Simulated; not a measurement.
# Band gap of MoSi2N4/MoSi2N4 (MoSi2N4 type bilayer) from density functionals to GW, part 2 of 2

Wanted: a ladder of band gaps for MoSi2N4/MoSi2N4 (MoSi2N4 type bilayer), from density functionals to G0W0.

Density functionals, hybrids and G0W0, plane waves, PAW. Known limits of the many-body steps: finite bands, screening cutoff and k mesh; no spin-orbit coupling in G0W0; screening cutoff under 40 eV in some runs.

So far. Step 3 (PBE+SOC on the 9×9×1 mesh): Over mesh and listed points the gap is 1.698 eV, from k = Γ to k = (0.333, 0.333, 0.000). The least direct gap found is 2.033 eV, at k = (0.333, 0.333, 0.000). PBE+SOC against PBE: 1.698 − 1.701 = −0.003 eV, with the same mesh, set of files (read in its fully relativistic form for the spin-orbit run) and cutoff, and both edges at the same k points.

### 5. G0W0@PBE, 6×6×1 mesh, 381 empty bands, screening to 55 eV, PAW set soft_1 files

G0W0 replaces the xc potential by a self-energy built once from the orbitals of the start. Levels are corrected in the window of bands that the input names, at points of the mesh.

This step: G0W0 on PBE, plane waves, PAW; PAW set soft_1.

Input file input.yaml:

```yaml
crystal:
  lattice:
    - [2.8944902083, 0.0, 0.0]
    - [-1.4472451041, 2.5067020514, 0.0]
    - [0.0, 0.0, 56.7]
  atoms:
    - { symbol: Mo, position: [0.0, 0.0, 0.4137932901] }
    - { symbol: "N", position: [0.3333333333, 0.6666666667, 0.4357039036] }
    - { symbol: "N", position: [0.3333333333, 0.6666666667, 0.3918716826] }
    - { symbol: Si, position: [0.3333333333, 0.6666666667, 0.4663730812] }
    - { symbol: Si, position: [0.3333333333, 0.6666666667, 0.3611838387] }
    - { symbol: "N", position: [0.6666666667, 0.3333333333, 0.4752382644] }
    - { symbol: "N", position: [0.6666666667, 0.3333333333, 0.3521819916] }
    - { symbol: Mo, position: [0.0, 0.0, 0.5862067099] }
    - { symbol: "N", position: [0.6666666667, 0.3333333333, 0.6081283174] }
    - { symbol: "N", position: [0.6666666667, 0.3333333333, 0.5642960964] }
    - { symbol: Si, position: [0.6666666667, 0.3333333333, 0.6388161613] }
    - { symbol: Si, position: [0.6666666667, 0.3333333333, 0.5336269188] }
    - { symbol: "N", position: [0.3333333333, 0.6666666667, 0.6478180084] }
    - { symbol: "N", position: [0.3333333333, 0.6666666667, 0.5247617356] }
  periodic: [true, true, false]
kpoints:
  mp_grid: { grid: [6, 6, 1] }
hamiltonian:
  xc: pbe
  pseudopotentials: { kind: paw, paw: { folder: soft_1 } }
scf:
  occupations: { method: fixed }
  convergence: { dr2_threshold: 1.0e-10 }
gw:
  n_empty_bands: 381
  ecut_chi: 55.0
  qp_bands: [v4, c4]
  qp_kpoints: band_edges
  screening: { model: contour_deformation }
```

Run with:

```bash
$ dft run input.yaml --threads 8 --pin off --max-ram 17510MiB --backend cpu --events-out ev --progress --plain --runs-dir out
```

Numbers of over 12 decimals in the logs are rounded to 6 here.

Log:

```text
[...]
Crystal: 14 atoms, lattice volume = 411.394 Å³
Basis set: ecut = 420 eV, 8049 PW (Γ)
Bands: 56, of which v1, the nominal top of the filled ones, is band 42 counted from 1 (41 counted from 0)
Symmetry: 12 space group operations
[...]
k-points: 7 of 36
[...]
0    46     -2.5615   -15.2318    -3.8144   -20.2105  0.7532    -1.3620    -1.3972  root
[...]
6    43     -3.6052   -17.2246    -3.2443   -21.5584  0.7567    -2.4911    -2.5158  root
     6    44     -3.6052   -17.2246    -3.2443   -21.5584  0.7567    -2.4911    -2.5158  root
     6    45     -1.2777   -16.0987    -5.0593   -22.2987  0.7315    -0.0848    -0.1369  root
     6    46     -1.2777   -16.0987    -5.0593   -22.2987  0.7315    -0.0848    -0.1369  root
[key lines of the parts left out:]
SCF converged after 16 iterations
Free energy (F): -15540.172451 eV
Fermi energy:    -5.305528 eV
```

The job ended after 1.8 min (8 threads of Arm Neoverse V2, shared host; peak memory 4.6 GiB; 14 min of CPU time).

This step gave:

```yaml
bands_summed: 423
plane_waves_in_the_screening_matrix: 375
g0w0_gap_over_the_corrected_points: 2.458 eV
k_of_the_valence_top: 0, 0, 0
k_of_the_conduction_bottom: 0.3333, 0.3333, 0
starting_gap_on_the_mesh: 1.700 eV
z_at_the_valence_top: 0.7622
z_at_the_conduction_bottom: 0.7567
least_direct_g0w0_gap_over_the_corrected_points: 2.818 eV
```

Over 6 of 7 irreducible mesh points the G0W0 gap is 2.458 eV, from k = Γ to k = (0.333, 0.333, 0.000). The PBE gap of this run on the mesh is 1.700 eV. The two states that bound the G0W0 gap lie that far apart at the start, so the correction of the gap is 2.458 − 1.700 = +0.758 eV.

### 6. All levels together

Each gap is the least one over the points named; times are wall times on shared hosts, not benchmarks. A G0W0 time includes the run's own self-consistent start. Runs with listed points see these and the mesh alone, so an edge that moves elsewhere is missed. Rows marked * are further runs, not shown as steps, whose inputs differ from the G0W0 step on the same start in the columns given; solver thresholds can differ too.

```tsv
level	mesh	files, cutoff	bands summed, screening	points	gap (eV)	valence top	conduction bottom	least direct gap (eV)	time
PBE	9×9×1	soft_1 PAW, 420 eV	-	mesh and path	1.701	Γ	(0.333, 0.333, 0.000)	2.101	6.3 s
PBE+SOC	9×9×1	soft_1 PAW, 420 eV	-	mesh and listed points	1.698	Γ	(0.333, 0.333, 0.000)	2.033	40 s
HSE06	6×6×1	soft_1 PAW, 420 eV	-	mesh and listed points	2.264	Γ	(0.333, 0.333, 0.000)	2.595	64 s
G0W0@PBE*	6×6×1	soft_1 PAW, 420 eV	195, 30 eV	6 of 7 irreducible mesh points	2.518	Γ	(0.333, 0.333, 0.000)	2.836	41 s
G0W0@PBE	6×6×1	soft_1 PAW, 420 eV	423, 55 eV	6 of 7 irreducible mesh points	2.458	Γ	(0.333, 0.333, 0.000)	2.818	1.8 min
```

### 7. What came out

```yaml
pbe_over_mesh_and_path: 1.701 eV
pbe_soc_over_mesh_and_listed_points: 1.698 eV
hse06_over_mesh_and_listed_points: 2.264 eV
g0w0_pbe_423_bands_6x6x1_over_6_of_7_irreducible_mesh_points: 2.458 eV
known_limits: finite bands, screening cutoff and k mesh; no spin-orbit coupling in G0W0; screening cutoff under 40 eV in some runs
```

In words: The rows run from 1.698 eV (PBE+SOC) to 2.518 eV (G0W0@PBE (195 bands, 6×6×1)). They differ in mesh, bands and screening cutoff of G0W0 and the points over which the gap was sought as well as in level, so only pairs that share these are like for like. PBE+SOC against PBE: 1.698 − 1.701 = −0.003 eV, with the same mesh, set of files (read in its fully relativistic form for the spin-orbit run) and cutoff, and both edges at the same k points. The spin-orbit run sees mesh and listed points alone, so its gap is an upper bound: the coupling can move an edge off these points, and the change over the zone, its sign included where it is small, is not known. G0W0@PBE (423 bands, 6×6×1) moves the gap of its own start on the mesh by 2.458 − 1.700 = +0.758 eV, between the same two levels. Both edges that PBE shows over mesh and path lie at k points where levels were corrected. Levels at other points were not corrected, so a lower G0W0 gap elsewhere in the zone is not ruled out. What spin-orbit coupling does to the G0W0 levels was not computed, so no sum with the G0W0 gap is formed. For G0W0@PBE: from 195 bands and 30 eV to 423 bands and 55 eV the gap moves by 2.458 − 2.518 = −0.060 eV; bands and screening cutoff rise together, so their parts are not told apart. Two runs can't test a law of convergence, so the limit is not known. The G0W0 runs are scalar-relativistic. No pair of G0W0 runs that differ in the mesh alone is shown (6×6×1 is a supercell whose nearest images lie 17 Å apart), so the error from the mesh is not known here. G0W0 is shown with one set of atomic data (soft_1 PAW), so the error from the files is not known here. A screening cutoff under 40 eV is crude: G0W0@PBE with 195 bands at 30 eV.

[Paths, hosts, dates, memory and timing lines, banners, echoed tables and standing remarks are left out of the program output.]

[Logs are printed without paths, hosts, clocks, repeated set-up lines and the standing remarks that a program may print on its own settings, such as how far it seeks lower states.]

[Runs of the session that timed out or met a known fault of the program may be left out.]

[Cells called generated may have been cut or substituted from an entry of the Crystallography Open Database or the Materials Project.]

[Hosts, paths, dates, database ids (printed as entryN), source tags and the programs' standing remarks are cut or masked in the printed files.]
